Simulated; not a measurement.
# ZrC/GaN/ZrN: conductance against the thickness of the layer, part 5 of 6

Wanted: T(E), the conductance and its decay constant for ZrC/GaN/ZrN. The lower electrode is ZrC rock salt(111), the upper one ZrN rock salt(111); the barrier is GaN wurtzite(0001) (whole bilayers). In the first transport cell, after relaxation, the nearest pair of electrode and barrier is Zr–N at 2.65 Å, at a slant, at the lower face and Zr–N at 2.97 Å, along the normal, at the upper one. All share a net of side 3.33 Å, which strains the lower electrode by +0.0 %, the upper one by +2.4 % and the barrier by +3.4 %, against typed lattice constants near PBE's. The first steps treat the bulk electrodes alone.

PBE DFT, plane waves, PAW files (the session's first sound run).

So far, transmission at the Fermi level (a spin, zone mean): step 5 (transmission over a wide range of energy) 0.00251; step 6 (conductance, atomic planes in the barrier 4, gap between the electrodes 7.47 Å) 0.00871; step 7 (conductance, 38 atoms) 0.00385. Also channels of the lower lead: step 5 0.333; step 7 0.273.

## (8) Conductance on a fine mesh, atomic planes in the barrier 12, gap between the electrodes 17.84 Å

Level of this step: PBE DFT, plane waves, PAW files; ballistic transmission by layer matching between semi-infinite leads.

System of this step: ZrC/GaN/ZrN. The cell holds 42 atoms: 16 Zr, 7 C, 13 N and 6 Ga. Cell: a = 3.330 Å, b = 3.330 Å, c = 68.544 Å, α = 90.0°, β = 90.0°, γ = 120.0°. Regions: left electrode, 15 atoms (8 Zr and 7 C); barrier, 12 atoms (6 N and 6 Ga); right electrode, 15 atoms (8 Zr and 7 N). Vacuum lies along c.

Barrier layers are added or taken out in the middle, and the relaxed faces stay.

Input file input.yaml:

```yaml
crystal:
  lattice:
    - [3.33, 0.0, 0.0]
    - [-1.665, 2.8838645946, 0.0]
    - [0.0, 0.0, 68.5443605642]
  atoms:
    - { symbol: Zr, position: [0.33333333, 0.66666667, 0.1021236458] }
    - { symbol: C, position: [0.66666667, 0.33333333, 0.1219548576] }
    - { symbol: Zr, position: [0.0, 0.0, 0.1417860695] }
    - { symbol: C, position: [0.33333333, 0.66666667, 0.1616172813] }
    - { symbol: Zr, position: [0.66666667, 0.33333333, 0.1814484931] }
    - { symbol: C, position: [0.0, 0.0, 0.201279705] }
    - { symbol: Zr, position: [0.33333333, 0.66666667, 0.2211109168] }
    - { symbol: C, position: [0.66666667, 0.33333333, 0.2409421287] }
    - { symbol: Zr, position: [0.0, 0.0, 0.2607733405] }
    - { symbol: C, position: [0.33333333, 0.66666667, 0.2806045523] }
    - { symbol: Zr, position: [0.66666667, 0.33333333, 0.3004357642] }
    - { symbol: C, position: [0.0, 0.0, 0.320266976] }
    - { symbol: Zr, position: [0.33333333, 0.66666667, 0.3400981878] }
    - { symbol: C, position: [0.66666667, 0.33333333, 0.3599293997] }
    - { symbol: Zr, position: [0.0, 0.0, 0.3746062619] }
    - { symbol: "N", position: [0.33333333, 0.66666667, 0.4011115793] }
    - { symbol: Ga, position: [0.66666667, 0.33333333, 0.4119199003] }
    - { symbol: "N", position: [0.66666667, 0.33333333, 0.4403265831] }
    - { symbol: Ga, position: [0.33333333, 0.66666667, 0.449672157] }
    - { symbol: "N", position: [0.33333333, 0.66666667, 0.4781381759] }
    - { symbol: Ga, position: [0.66666667, 0.33333333, 0.4875075308] }
    - { symbol: "N", position: [0.66666667, 0.33333333, 0.5159376789] }
    - { symbol: Ga, position: [0.33333333, 0.66666667, 0.5252832528] }
    - { symbol: "N", position: [0.33333333, 0.66666667, 0.5537492717] }
    - { symbol: Ga, position: [0.66666667, 0.33333333, 0.5631186266] }
    - { symbol: "N", position: [0.66666667, 0.33333333, 0.5915487747] }
    - { symbol: Ga, position: [0.33333333, 0.66666667, 0.6016599683] }
    - { symbol: Zr, position: [0.66666667, 0.33333333, 0.634858491] }
    - { symbol: "N", position: [0.0, 0.0, 0.6511735465] }
    - { symbol: Zr, position: [0.33333333, 0.66666667, 0.6701506856] }
    - { symbol: "N", position: [0.66666667, 0.33333333, 0.6891278246] }
    - { symbol: Zr, position: [0.0, 0.0, 0.7081049637] }
    - { symbol: "N", position: [0.33333333, 0.66666667, 0.7270821027] }
    - { symbol: Zr, position: [0.66666667, 0.33333333, 0.7460592418] }
    - { symbol: "N", position: [0.0, 0.0, 0.7650363808] }
    - { symbol: Zr, position: [0.33333333, 0.66666667, 0.7840135199] }
    - { symbol: "N", position: [0.66666667, 0.33333333, 0.8029906589] }
    - { symbol: Zr, position: [0.0, 0.0, 0.821967798] }
    - { symbol: "N", position: [0.33333333, 0.66666667, 0.840944937] }
    - { symbol: Zr, position: [0.66666667, 0.33333333, 0.8599220761] }
    - { symbol: "N", position: [0.0, 0.0, 0.8788992151] }
    - { symbol: Zr, position: [0.33333333, 0.66666667, 0.8978763542] }
kpoints:
  mp_grid: { grid: [12, 12, 1] }
scf:
  occupations: { method: fermi_dirac, width: 0.1 }
  max_iter: 150
hamiltonian:
  xc: pbe
output:
  transmission:
    kmesh: [30, 30]
    e_range: [-0.26, 0.27]
    de: 0.0375
    leads: [[6, 8], [34, 36]]
```

Launch:

```bash
$ dft run input.yaml --threads 4 --pin off --max-ram 10240MiB --backend cpu --events-out ev --progress --plain --runs-dir out
```

Numbers of over 12 decimals in the logs are rounded to 6 here.

Log:

```text
[...]
Crystal: 42 atoms, lattice volume = 658.250 Å³
Basis set: ecut = 420 eV, 13021 PW (Γ)
Bands: 224, of which v1, the nominal top of the filled ones, is band 182 counted from 1 (181 counted from 0)
Symmetry: 6 space group operations
[...]
k-points: 19 of 144 (time reversal used)
[...]
channels       : 2.733333e-1 a spin
[...]
slowest decay  : 0.0188 /Å at (0.1333, 0.0000)
[...]
filled         : 4.1 meV under the level at which it is neutral
    channels       : 1.373333e0 a spin
[...]
slowest decay  : 0.2363 /Å at (0.3333, 0.3333)
  junction   : crystal 0 to crystal 1, 17.72 to 51.00 Å
    transmission   : 8.767419e-4 a spin
[...]
resistance     : 1.5338e0 Ω µm² beyond half of each lead's own
[key lines of the parts left out:]
SCF converged after 12 iterations
Free energy (F): -96427.060059 eV
Fermi energy:    11.365039 eV
```

It took 2.9 min on 4 threads of Intel Xeon Platinum 8488C (Sapphire Rapids), shared host; peak memory 4.3 GiB.

One spin. Table of transmission, zone mean by energy, zero at the Fermi level:

| energy (eV) | transmission, zone mean |
| --- | --- |
| -0.260 | 5.4e-4 |
| -0.223 | 2.6e-4 |
| -0.185 | 3.4e-4 |
| -0.147 | 7.0e-4 |
| -0.110 | 9.4e-4 |
| -0.072 | 8.0e-4 |
| -0.035 | 8.1e-4 |
| 0.003 | 8.8e-4 |
| 0.040 | 7.0e-4 |
| 0.077 | 6.9e-4 |
| 0.115 | 9.0e-4 |
| 0.152 | 0.00101 |
| 0.190 | 0.00117 |
| 0.228 | 0.00185 |
| 0.265 | 0.00371 |

G = 6.5e11 S/m² (1/G = 1.54 Ω µm²), 0.22 times the step before of this kind. The largest error estimate is 126 %, from the mesh across the current. In the worse lead the potential repeats within 29 meV, which the program flags as too much for a lead, so G carries that doubt.

## (9) Comparing the runs

Times are for 4 threads of Intel Xeon Platinum 8488C (Sapphire Rapids), shared host. The runs compared:

| no. | gap between the electrodes (Å) | junction conductance (S/m²) | resistance-area product beyond the leads (Ω um²) | time | memory (GiB) |
| --- | --- | --- | --- | --- | --- |
| 1 | 7.47 | 8.75e12 | 0.1116 | 2 min | 3.1 |
| 2 | 12.66 | 3.01e12 | 0.3299 | 2.4 min | 3.7 |
| 3 | 17.84 | 6.51e11 | 1.534 | 2.9 min | 4.3 |

The runs together. Transmission, zone mean against energy, zero at the Fermi level:

| energy (eV) | 7.47 | 12.66 | 17.84 |
| --- | --- | --- | --- |
| -0.260 | 1.0e-3 | 6.2e-4 | 5.4e-4 |
| -0.223 | 0.00100 | 0.00240 | 2.6e-4 |
| -0.185 | 0.00129 | 0.00401 | 3.4e-4 |
| -0.147 | 0.00169 | 0.00214 | 7.0e-4 |
| -0.110 | 0.00227 | 0.00233 | 9.4e-4 |
| -0.072 | 0.00326 | 0.00447 | 8.0e-4 |
| -0.035 | 0.00500 | 0.00382 | 8.1e-4 |
| 0.003 | 0.00871 | 0.00385 | 8.8e-4 |
| 0.040 | 0.0174 | 0.00415 | 7.0e-4 |
| 0.077 | 0.0216 | 0.00346 | 6.9e-4 |
| 0.115 | 0.0247 | 0.00299 | 9.0e-4 |
| 0.152 | 0.0308 | 0.00233 | 0.00101 |
| 0.190 | 0.0325 | 0.00172 | 0.00117 |
| 0.228 | 0.0305 | 0.00197 | 0.00185 |
| 0.265 | 0.0226 | 0.00113 | 0.00371 |

## (10) Fit against thickness

This step: Fit of the logarithm of the conductance against the barrier's thickness, from PBE DFT, plane waves, PAW files.

No new run: the logarithm is fitted against the thickness.

This step gave:

| Property | Result |
| --- | --- |
| decay constant of the conductance | 0.25 Å⁻¹ |
| r.m.s. misfit of ln G | 0.11 |

From the end points alone, β = ln(8.75e+12 / 6.51e+11) / 10.37 Å = 2.60 / 10.37 Å = 0.25 Å⁻¹. One end point carries an error estimate of 126 %; a factor of 2.3 on it would move β by 0.08 Å⁻¹.

(Continued in part 6 of 6.)

[Logs are printed without paths, hosts, clocks, repeated set-up lines and the standing remarks that a program may print on its own settings, such as how far it seeks lower states.]

[Hosts, paths, dates, database ids (printed as entryN), source tags and the programs' standing remarks are cut or masked in the printed files.]
